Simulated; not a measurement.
# Dielectric response of BaF2 (110) films, part 2 of 4

Aim: the electronic and static ε of fluorite BaF2 (110) from films of several thicknesses in a field.

Plane-wave DFT, LDA, built-in PAW.

So far. Step 2 (Relaxing the slab, 12 atoms, units 4): The gap is 5.83 eV, with the valence edge 6.81 eV and the conduction edge 0.98 eV under the upper vacuum level.

### 3. Atoms held, 12 atoms, units 4, field 0.05 V/Å

A sawtooth potential applies the field, turning back in the middle of the vacuum. With the dipole correction the typed value is the field outside the slab. The induced dipole is small, so the SCF threshold is tight.

input.yaml reads:

```yaml
crystal:
  lattice:
    - [4.38406204, 0.0, 0.0]
    - [0.0, 6.2, 0.0]
    - [0.0, 0.0, 24.576093065]
  atoms:
    - { symbol: Ba, position: [0.5, 0.5, 0.37975614] }
    - { symbol: F, position: [0.0, 0.7244609418, 0.3759930626] }
    - { symbol: F, position: [0.0, 0.2755390582, 0.3759930626] }
    - { symbol: Ba, position: [0.0, 0.0, 0.4532298743] }
    - { symbol: F, position: [0.5, 0.2459216803, 0.4587438223] }
    - { symbol: F, position: [0.5, 0.7540783197, 0.4587438223] }
    - { symbol: Ba, position: [0.5, 0.5, 0.5467700693] }
    - { symbol: F, position: [0.0, 0.7459215684, 0.5412561918] }
    - { symbol: F, position: [0.0, 0.2540784316, 0.5412561918] }
    - { symbol: Ba, position: [0.0, 0.0, 0.6202438569] }
    - { symbol: F, position: [0.5, 0.2244621537, 0.624006953] }
    - { symbol: F, position: [0.5, 0.7755378463, 0.624006953] }
kpoints:
  mp_grid: { grid: [6, 4, 1] }
hamiltonian:
  xc: lda
scf:
  occupations: { method: fixed }
  convergence: { dr2_threshold: 1.0e-10 }
efield:
  axis: 3
  dipole_correction: true
  ramp_position: 0.97
  ramp_width: 0.06
  amplitude: 0.05
output:
  write_potential: true
  write_density: true
  volumetric_format: npy
```

Command:

```sh
> dft run input.yaml --threads 4 --pin off --max-ram 12288MiB --backend cpu --events-out ev --progress --plain --runs-dir out
```

Numbers of over 12 decimals in the logs are rounded to 6 here.

The log of the run:

```text
[...]
Crystal: 12 atoms, lattice volume = 668.007 Å³
Basis set: ecut = 420 eV, 13069 PW (Γ)
Bands: 60, of which v1, the nominal top of the filled ones, is band 48 counted from 1 (47 counted from 0)
Symmetry: 4 space group operations
k-points: 12 of 24
[...]
SCF iter   1: F=—  HF=-29499.587869 eV  |F-HF|=—  |Δ(HF+E_count)|=         —  Δρ=5.45e-2  dr2=2.38e1  ethr=3.10e-3  p=0.069 e·Å  D=1.88e-2 V/Å  ΔV_dip=-0.46 eV  dr2_dipole=5.80e-4  V_vac-E_F(+/−)=14.16/13.50 eV  ⟨swp⟩=6.8  Hψ=2739  notcnv=0  defer=118
[...]
SCF iter  12: F=-29491.484642 eV  HF=-29491.484642 eV  |F-HF|=1.82e-11  |Δ(HF+E_count)|=  5.46e-11  Δρ=1.04e-7  dr2=4.16e-11  ethr=1.00e-12  p=0.038 e·Å  D=1.04e-2 V/Å  ΔV_dip=-0.26 eV  dr2_dipole=8.16e-14  V_vac-E_F(+/−)=7.19/6.32 eV  ⟨swp⟩=22.2  Hψ=4739  notcnv=0
SCF 1 converged in 12 iterations: F = -29491.484642 eV  dr2 = 4.16e-11
[...]
SCF converged after 12 iterations
[...]
Free energy (F): -29491.484642 eV
[...]
Internal energy: -29491.484642 eV  (E = F + TS)
E sigma→0 (E₀):  -29491.484642 eV
Fermi energy:    -3.288883 eV
Dipole field:    D = 0.010427 V/Å  (p = 0.038493 e·Å, saw-weighted, corrected)
Work function:   not extracted (applied field tilts the vacuum); planar V_es + V_field profile in the machine report
[...]
--- Band table (eV; the first three rows and the last of 12) ---
  k-point 0: bands = [... 44 lower, -3.4887, -3.4032, -3.3692, -3.2889, 2.4399, 2.7716, 3.4386, 3.6595, ... 8 higher]
  k-point 1: bands = [... 44 lower, -3.4580, -3.4319, -3.3395, -3.3233, 2.7218, 3.0216, 3.7109, 3.8138, ... 8 higher]
  k-point 2: bands = [... 44 lower, -3.4323, -3.4240, -3.3264, -3.3140, 3.2133, 3.4750, 3.6388, 3.8936, ... 8 higher]
  k-point 11: bands = [... 44 lower, -3.6241, -3.5776, -3.4936, -3.3972, 3.8827, 3.9005, 4.4239, 4.4638, ... 8 higher]
```

Elapsed: 19 s, on 4 threads of Arm Neoverse V1, shared host; peak memory 1.3 GiB.

This step gave:

| Item | Value |
| --- | --- |
| gap on the k-mesh | 5.729 eV |
| dipole along the normal | 0.03849 e·Å |

The dipole is 0.0385 e·Å, and the gap on the mesh 5.729 eV.

### 4. Atoms held, 12 atoms, units 4, field -0.05 V/Å

input.yaml: that of step 3 with these lines changed.

```diff
@@ -30,3 +30,3 @@
   ramp_width: 0.06
-  amplitude: 0.05
+  amplitude: -0.05
 output:
```

The log of the run:

```text
[...]
Crystal: 12 atoms, lattice volume = 668.007 Å³
Basis set: ecut = 420 eV, 13069 PW (Γ)
Bands: 60, of which v1, the nominal top of the filled ones, is band 48 counted from 1 (47 counted from 0)
Symmetry: 4 space group operations
k-points: 12 of 24
[...]
k-point 0: bands = [... 44 lower, -3.4887, -3.4032, -3.3692, -3.2889, 2.4400, 2.7715, 3.4392, 3.6595, ... 8 higher]
  k-point 1: bands = [... 44 lower, -3.4580, -3.4319, -3.3395, -3.3233, 2.7219, 3.0215, 3.7116, 3.8138, ... 8 higher]
  k-point 2: bands = [... 44 lower, -3.4323, -3.4240, -3.3264, -3.3140, 3.2134, 3.4749, 3.6389, 3.8936, ... 8 higher]
  k-point 11: bands = [... 44 lower, -3.6242, -3.5776, -3.4936, -3.3972, 3.8827, 3.9005, 4.4239, 4.4638, ... 8 higher]
[key lines of the parts left out:]
SCF converged after 12 iterations
Free energy (F): -29491.484642 eV
Fermi energy:    -3.288880 eV
Dipole field:    D = -0.010427 V/Å  (p = -0.038494 e·Å, saw-weighted, corrected)
```

Run time: 19 s. Hardware: 4 threads; peak memory 1.3 GiB; 73 s of CPU time.

The dipole is -0.0385 e·Å, and the gap on the mesh 5.729 eV.

### 5. Response with the atoms held, 12 atoms, units 4

This step: plane-wave DFT, LDA, built-in PAW; response to a field along the normal, atoms held.

The two fields give this film's response with the atoms held: the electronic part.

Numbers from this step:

```yaml
equivalent_conductor_thickness_p_eps_0ae: 5.125 Å
distance_between_the_outer_atoms: 6.095 Å
thickness: 8.768 Å
```

Local field over the applied field, running mean. From the potentials at -0.05 and 0.05 V/Å; running mean over 2.192 Å, taken twice. Local field over applied field against z:

z (Å), local field over applied field and a bar from the least value:
```
      4.5      1.000 ##############################
      5.0      0.999 ##############################
      5.5      0.996 ##############################
      6.0      0.987 #############################
      6.5      0.963 ############################
      7.0      0.911 ##########################
      7.5      0.827 ######################
      8.0      0.718 ################
      8.5      0.601 ###########
      9.0      0.498 ######
      9.5      0.426 ##
     10.0      0.391 
     10.5      0.385 
     11.0      0.394 
     11.5      0.407 #
     12.0      0.418 ##
     12.5      0.418 ##
     13.0      0.409 #
     13.5      0.396 #
     14.0      0.385 
     14.5      0.388 
     15.0      0.418 ##
     15.5      0.485 #####
     16.0      0.583 ##########
     16.5      0.700 ###############
     17.0      0.812 #####################
     17.5      0.900 #########################
     18.0      0.957 ############################
     18.5      0.985 #############################
     19.0      0.995 ##############################
     19.5      0.999 ##############################
     20.0      1.000 ##############################
```

The induced electron density oscillates, so the rows of the table below give means over windows of 2.05 Å about each position, cut where the curve ends. Its maxima inside the range that stand out by 2 % of the span (Å: e/Å³ per V/Å): 8.5: 0.00322, 9.3: 6.2e-4, 10.6: 0.00136, 11.3: -2.7e-4, 12.7: 0.00208, 13.4: 4.5e-4, 14.7: 0.00148, 15.4: -3.2e-4. Its minima: 9.1: 3.2e-4, 9.8: -0.00148, 11.2: -4.5e-4, 11.9: -0.00208, 13.2: 2.7e-4, 13.9: -0.00137, 15.3: -6.2e-4, 16.1: -0.00322.

Electrons, planar mean, per unit field. Table of induced electron density by z; means over each step:

z (Å), induced electron density (e/Å³ per V/Å) and a bar from the least value:
```
     5.39    0.00001 ###############
     7.44    0.00118 ##############################
     9.49    0.00039 ####################
    11.54   -0.00024 ############
    13.59    0.00027 ##################
    15.64   -0.00116 
    17.69   -0.00045 #########
    19.74    0.00000 ###############
```

By hand: between -0.05 and 0.05 V/Å the dipole changes by 0.07699 e·Å, a slope of 0.7699 e·Å²/V. A perfect conductor of thickness t has p = ε₀AEt, so t = 180.95 × 0.7699 / 27.181 = 5.13 Å (e/ε₀ = 180.95 V·Å, A in Å²).

The induced dipole is that of a conductor 5.13 Å thick.

### 6. Field on, atoms free, 12 atoms, field 0.05 V/Å

This step: plane-wave DFT, LDA, built-in PAW.

Now the atoms may follow the field. A weak field makes forces of meV/Å to tens of meV/Å, so the force tolerance is set well below the usual one.

input.yaml: that of step 4 with these lines changed.

```diff
@@ -30,3 +30,6 @@
   ramp_width: 0.06
-  amplitude: -0.05
+  amplitude: 0.05
+relax:
+  f_tol: 0.0006
+  max_steps: 70
 output:
```

The log of the run:

```text
[...]
Crystal: 12 atoms, lattice volume = 668.007 Å³
Basis set: ecut = 420 eV, 13069 PW (Γ)
Bands: 60, of which v1, the nominal top of the filled ones, is band 48 counted from 1 (47 counted from 0)
Symmetry: 4 space group operations
k-points: 12 of 24
[...]
SCF iter   1: F=—  HF=-29499.587655 eV  |F-HF|=—  |Δ(HF+E_count)|=         —  Δρ=5.45e-2  dr2=2.38e1  ethr=3.10e-3  p=0.069 e·Å  D=1.88e-2 V/Å  ΔV_dip=-0.46 eV  dr2_dipole=5.80e-4  V_vac-E_F(+/−)=14.16/13.50 eV  ⟨swp⟩=7.0  Hψ=2706  notcnv=0  defer=119
[...]
SCF iter  12: F=-29491.484642 eV  HF=-29491.484642 eV  |F-HF|=1.82e-11  |Δ(HF+E_count)|=  2.91e-11  Δρ=1.06e-7  dr2=4.33e-11  ethr=1.00e-12  p=0.038 e·Å  D=1.04e-2 V/Å  ΔV_dip=-0.26 eV  dr2_dipole=9.96e-14  V_vac-E_F(+/−)=7.19/6.32 eV  ⟨swp⟩=6.9  Hψ=3697  notcnv=0
SCF 1 converged in 12 iterations: F = -29491.484642 eV  dr2 = 4.33e-11
[...]
relax step   1: F+E_penalty+E_count = -29491.48464202 eV  Δ(F+E_penalty+E_count) = +0.000e0 eV  max|allowed force component| = 5.263e-2 eV/Å  Δτ_max = 0.0000 Å  (12 SCF iters, accepted)
[...]
SCF iter   9: F=-29491.482024 eV  HF=-29491.482024 eV  |F-HF|=1.82e-11  |Δ(HF+E_count)|=  1.24e-10  Δρ=1.10e-7  dr2=4.10e-11  ethr=1.00e-12  p=0.107 e·Å  D=2.91e-2 V/Å  ΔV_dip=-0.71 eV  dr2_dipole=6.30e-13  V_vac-E_F(+/−)=6.92/6.51 eV  ⟨swp⟩=6.4  Hψ=3629  notcnv=0
SCF 2 converged in 9 iterations: F = -29491.482024 eV  dr2 = 4.10e-11
[...]
relax step   2: F+E_penalty+E_count = -29491.48202397 eV  Δ(F+E_penalty+E_count) = +2.618e-3 eV  max|allowed force component| = 1.293e-1 eV/Å  Δτ_max = 0.0151 Å  (9 SCF iters, rejected (line search))
SCF iter   1: F=—  HF=-29491.486690 eV  |F-HF|=—  |Δ(HF+E_count)|=         —  Δρ=2.88e-4  dr2=2.93e-3  ethr=3.19e-5  p=0.107 e·Å  D=2.91e-2 V/Å  ΔV_dip=-0.71 eV  dr2_dipole=1.44e-3  V_vac-E_F(+/−)=6.94/6.53 eV  ⟨swp⟩=5.2  Hψ=1396  notcnv=0  defer=120
[...]
SCF iter   9: F=-29491.485136 eV  HF=-29491.485136 eV  |F-HF|=4.73e-11  |Δ(HF+E_count)|=  1.60e-10  Δρ=6.99e-8  dr2=1.66e-11  ethr=1.00e-12  p=0.058 e·Å  D=1.58e-2 V/Å  ΔV_dip=-0.39 eV  dr2_dipole=4.43e-13  V_vac-E_F(+/−)=7.16/6.42 eV  ⟨swp⟩=6.0  Hψ=3586  notcnv=0
SCF 3 converged in 9 iterations: F = -29491.485136 eV  dr2 = 1.66e-11
relax step   3: F+E_penalty+E_count = -29491.48513551 eV  Δ(F+E_penalty+E_count) = -4.935e-4 eV  max|allowed force component| = 5.408e-4 eV/Å  Δτ_max = 0.0041 Å  (9 SCF iters, accepted)
NSCF: frozen V_eff on 12 k-points
the band table was solved once a step of the walk had ended and its energy, with any forces and stress, was formed, with the checks that follow a solve (4438 applications of the Hamiltonian). They found nothing against the state; the energy, forces and stress were not computed again (output.eigenvalues in the input reference)
[...]
SCF converged after 9 iterations
[...]
Free energy (F): -29491.485136 eV
[...]
Internal energy: -29491.485136 eV  (E = F + TS)
E sigma→0 (E₀):  -29491.485136 eV
Fermi energy:    -3.323642 eV
Dipole field:    D = 0.015775 V/Å  (p = 0.058236 e·Å, saw-weighted, corrected)
Work function:   not extracted (applied field tilts the vacuum); planar V_es + V_field profile in the machine report
[...]
--- Forces (eV/Å), atoms counted from 1 ---
  atom   1  Ba     0.00000000    -0.00000000    -0.00004462
  atom   2  F      0.00000000     0.00003034    -0.00024097
  atom   3  F      0.00000000    -0.00003034    -0.00024097
  atom   4  Ba     0.00000000    -0.00000000    -0.00052621
  atom   5  F      0.00000000    -0.00031442     0.00022210
  atom   6  F      0.00000000     0.00031442     0.00022210
  atom   7  Ba     0.00000000    -0.00000000    -0.00019746
  atom   8  F      0.00000000     0.00009757     0.00035905
  atom   9  F      0.00000000    -0.00009757     0.00035905
  atom  10  Ba     0.00000000     0.00000000     0.00001643
  atom  11  F      0.00000000    -0.00006587     0.00012339
  atom  12  F      0.00000000     0.00006587     0.00012339
  max |Σ_I F_I| component: 1.75e-4 eV/Å
--- Band table (eV; the first three rows and the last of 12) ---
  k-point 0: bands = [... 44 lower, -3.4457, -3.4131, -3.3760, -3.3236, 2.4773, 2.7378, 3.4689, 3.6631, ... 8 higher]
  k-point 1: bands = [... 44 lower, -3.4152, -3.4010, -3.3832, -3.3580, 2.7695, 2.9766, 3.7423, 3.8253, ... 8 higher]
  k-point 2: bands = [... 44 lower, -3.3895, -3.3893, -3.3625, -3.3578, 3.2715, 3.4200, 3.6970, 3.8365, ... 8 higher]
  k-point 11: bands = [... 44 lower, -3.6491, -3.6230, -3.4595, -3.4336, 3.8955, 3.8968, 4.4700, 4.4760, ... 8 higher]
--- Relaxed structure (3 steps of the walk, 2 accepted, 0 SCFs on fresh bases) ---
  F+E_penalty+E_count = -29491.48513551 eV   max|allowed force component| = 5.408e-4 eV/Å
  atoms:
    - { symbol: Ba, position: [0.5, 0.500000, 0.379925] }
    - { symbol: F, position: [0.0, 0.724582, 0.375876] }
    - { symbol: F, position: [0.0, 0.275418, 0.375876] }
    - { symbol: Ba, position: [0.0, 0, 0.453338] }
    - { symbol: F, position: [0.5, 0.245787, 0.458729] }
    - { symbol: F, position: [0.5, 0.754213, 0.458729] }
    - { symbol: Ba, position: [0.5, 0.500000, 0.546881] }
    - { symbol: F, position: [0.0, 0.746010, 0.541240] }
    - { symbol: F, position: [0.0, 0.253990, 0.541240] }
    - { symbol: Ba, position: [0.0, 0, 0.620397] }
    - { symbol: F, position: [0.5, 0.224363, 0.623884] }
    - { symbol: F, position: [0.5, 0.775637, 0.623884] }
```

The job ended after 36 s (4 threads; peak memory 1.2 GiB; 2.3 min of CPU time).

No atom moved by 0.005 Å in the relaxation.

This step gave:

```
gap on the k-mesh       : 5.801 eV
dipole along the normal : 0.05824 e·Å
```

The relaxation took 3 steps and lowered the energy by 4.9e-4 eV; the largest force on the free atoms ends at 5.4e-4 eV/Å.

The dipole is 0.0582 e·Å, and the gap on the mesh 5.801 eV.

### 7. Relaxing in the field, 12 atoms, field -0.05 V/Å

The opposite sign, again from the field-free geometry; the difference of the two cancels what relaxes without a field.

input.yaml: that of step 6 with these lines changed.

```diff
@@ -30,3 +30,3 @@
   ramp_width: 0.06
-  amplitude: 0.05
+  amplitude: -0.05
 relax:
```

The log of the run:

```text
[...]
Crystal: 12 atoms, lattice volume = 668.007 Å³
Basis set: ecut = 420 eV, 13069 PW (Γ)
Bands: 60, of which v1, the nominal top of the filled ones, is band 48 counted from 1 (47 counted from 0)
Symmetry: 4 space group operations
k-points: 12 of 24
[...]
- { symbol: Ba, position: [0.0, 0, 0.453119] }
    - { symbol: F, position: [0.5, 0.246010, 0.458760] }
    - { symbol: F, position: [0.5, 0.753990, 0.458760] }
    - { symbol: Ba, position: [0.5, 0.500000, 0.546662] }
    - { symbol: F, position: [0.0, 0.745787, 0.541271] }
    - { symbol: F, position: [0.0, 0.254213, 0.541271] }
    - { symbol: Ba, position: [0.0, 0, 0.620075] }
    - { symbol: F, position: [0.5, 0.224584, 0.624124] }
    - { symbol: F, position: [0.5, 0.775416, 0.624124] }
[key lines of the parts left out:]
SCF converged after 9 iterations
Free energy (F): -29491.485136 eV
Fermi energy:    -3.323641 eV
Dipole field:    D = -0.015776 V/Å  (p = -0.058238 e·Å, saw-weighted, corrected)
```

Run time: 36 s. Hardware: 4 threads; peak memory 1.2 GiB; 2.3 min of CPU time.

No atom moved by 0.005 Å in the relaxation.

The relaxation took 3 steps and lowered the energy by 4.9e-4 eV; the largest force on the free atoms ends at 5.4e-4 eV/Å.

The dipole is -0.0582 e·Å, and the gap on the mesh 5.801 eV.

### 8. Response with the atoms relaxed, 12 atoms, units 4

This step: plane-wave DFT, LDA, built-in PAW; response to a field along the normal, atoms relaxed.

The two relaxed runs give the static response.

This step gave:

```yaml
equivalent_conductor_thickness_p_eps_0ae: 7.754 Å
```

Local field over the applied field, running mean. From the potentials at -0.05 and 0.05 V/Å; running mean over 2.192 Å, taken twice. The local field over applied field by z:

```tsv
z (Å)	local field over applied field
4.5	1.000
5.0	0.999
5.5	0.997
6.0	0.994
6.5	0.975
7.0	0.887
7.5	0.775
8.0	0.591
8.5	0.353
9.0	0.193
9.5	0.0523
10.0	-0.0436
10.5	0.0170
11.0	0.0904
11.5	0.161
12.0	0.256
12.5	0.267
13.0	0.175
13.5	0.0994
14.0	0.0299
14.5	-0.0401
15.0	0.0302
15.5	0.173
16.0	0.320
16.5	0.556
17.0	0.753
17.5	0.871
18.0	0.965
18.5	0.994
19.0	0.997
19.5	0.999
20.0	1.000
```

The induced dipole is that of a conductor 7.75 Å thick.

### 9. Relaxation, 18 atoms, units 6

This step: plane-wave DFT, LDA, built-in PAW.

System of this step: BaF2 (110), 6 units. The cell holds 18 atoms: 6 Ba and 12 F. Cell: a = 4.384 Å, b = 6.200 Å, c = 28.960 Å, α = 90.0°, β = 90.0°, γ = 90.0°. It derives from BaF2 (fluorite BaF2). Vacuum lies along c.

The next thickness, treated alike, so that differences show the interior and the faces cancel.

input.yaml reads:

```yaml
crystal:
  lattice:
    - [4.38406204, 0.0, 0.0]
    - [0.0, 6.2, 0.0]
    - [0.0, 0.0, 28.9601551084]
  atoms:
    - { symbol: Ba, position: [0.5, 0.5, 0.3107718162] }
    - { symbol: F, position: [0.0, 0.75, 0.3107718162] }
    - { symbol: F, position: [0.0, 0.25, 0.3107718162] }
    - { symbol: Ba, position: [0.0, 0.0, 0.3864630897] }
    - { symbol: F, position: [0.5, 0.25, 0.3864630897] }
    - { symbol: F, position: [0.5, 0.75, 0.3864630897] }
    - { symbol: Ba, position: [0.5, 0.5, 0.4621543632] }
    - { symbol: F, position: [0.0, 0.75, 0.4621543632] }
    - { symbol: F, position: [0.0, 0.25, 0.4621543632] }
    - { symbol: Ba, position: [0.0, 0.0, 0.5378456368] }
    - { symbol: F, position: [0.5, 0.25, 0.5378456368] }
    - { symbol: F, position: [0.5, 0.75, 0.5378456368] }
    - { symbol: Ba, position: [0.5, 0.5, 0.6135369103] }
    - { symbol: F, position: [0.0, 0.75, 0.6135369103] }
    - { symbol: F, position: [0.0, 0.25, 0.6135369103] }
    - { symbol: Ba, position: [0.0, 0.0, 0.6892281838] }
    - { symbol: F, position: [0.5, 0.25, 0.6892281838] }
    - { symbol: F, position: [0.5, 0.75, 0.6892281838] }
kpoints:
  mp_grid: { grid: [6, 4, 1] }
hamiltonian:
  xc: lda
scf:
  occupations: { method: fixed }
  convergence: { dr2_threshold: 1.0e-09 }
efield:
  axis: 3
  dipole_correction: true
  ramp_position: 0.97
  ramp_width: 0.06
relax:
  f_tol: 0.003
  max_steps: 100
output:
  eigenvalues: true
  write_potential: true
  write_density: true
  volumetric_format: npy
  elf: true
```

The log of the run:

```text
[...]
Crystal: 18 atoms, lattice volume = 787.171 Å³
Basis set: ecut = 420 eV, 15419 PW (Γ)
Bands: 90, of which v1, the nominal top of the filled ones, is band 72 counted from 1 (71 counted from 0)
Symmetry: 4 space group operations
k-points: 12 of 24
[...]
- { symbol: Ba, position: [0.500000, 0.5, 0.610831] }
    - { symbol: F, position: [2.55842349451699e-18, 0.745876, 0.607443] }
    - { symbol: F, position: [1.9109337170583466e-18, 0.254124, 0.607443] }
    - { symbol: Ba, position: [5.355249498422215e-18, -1.2046690805394754e-19, 0.674624] }
    - { symbol: F, position: [0.500000, 0.224528, 0.677031] }
    - { symbol: F, position: [0.500000, 0.775472, 0.677031] }
[key lines of the parts left out:]
SCF converged after 8 iterations
Free energy (F): -44238.110582 eV
Fermi energy:    -2.327696 eV
Dipole field:    D = -0.000001 V/Å  (p = -0.000002 e·Å, saw-weighted, corrected)
Work function:   Φ+ = 6.7488 eV   Φ− = 6.7488 eV
```

Wall time 3 min (4 threads); peak memory 1.8 GiB; 12 min of CPU time.

Relaxation path:

```tsv
step	energy less that of the first step (eV)	largest force component (eV/Å)
1	0.0000	1.1141
2	-0.4505	0.4225
3	-0.6875	0.1065
4	-0.7332	0.0259
5	-0.7339	0.0066
6	-0.7339	0.0020
```

The run keeps the 4 symmetry operations that it works with, so distortions that break them were not tested.

The atoms that moved most (Å):

```tsv
atom	dx	dy	dz	length
Ba16	0.000	0.000	-0.423	0.423
Ba1	0.000	0.000	0.423	0.423
F2	0.000	-0.158	0.353	0.387
F3	0.000	0.158	0.353	0.387
F17	0.000	-0.158	-0.353	0.387
F18	0.000	0.158	-0.353	0.387
F15	0.000	0.026	-0.176	0.178
F14	0.000	-0.026	-0.176	0.178
```

The relaxation took 6 steps and lowered the energy by 0.73 eV; the largest force on the free atoms ends at 0.0020 eV/Å.

The gap is 5.83 eV, with the valence edge 6.75 eV and the conduction edge 0.92 eV under the upper vacuum level.

(Continued in part 3 of 4.)

[Logs are printed without paths, hosts, clocks, repeated set-up lines and the standing remarks that a program may print on its own settings, such as how far it seeks lower states.]

[Hosts, paths, dates, database ids (printed as entryN), source tags and the programs' standing remarks are cut or masked in the printed files.]

[Maps of the electrostatic potential energy from the program leave out the sawtooth potential of an applied field or a dipole correction, so their vacuum need not be flat; planar profiles and work functions include it.]
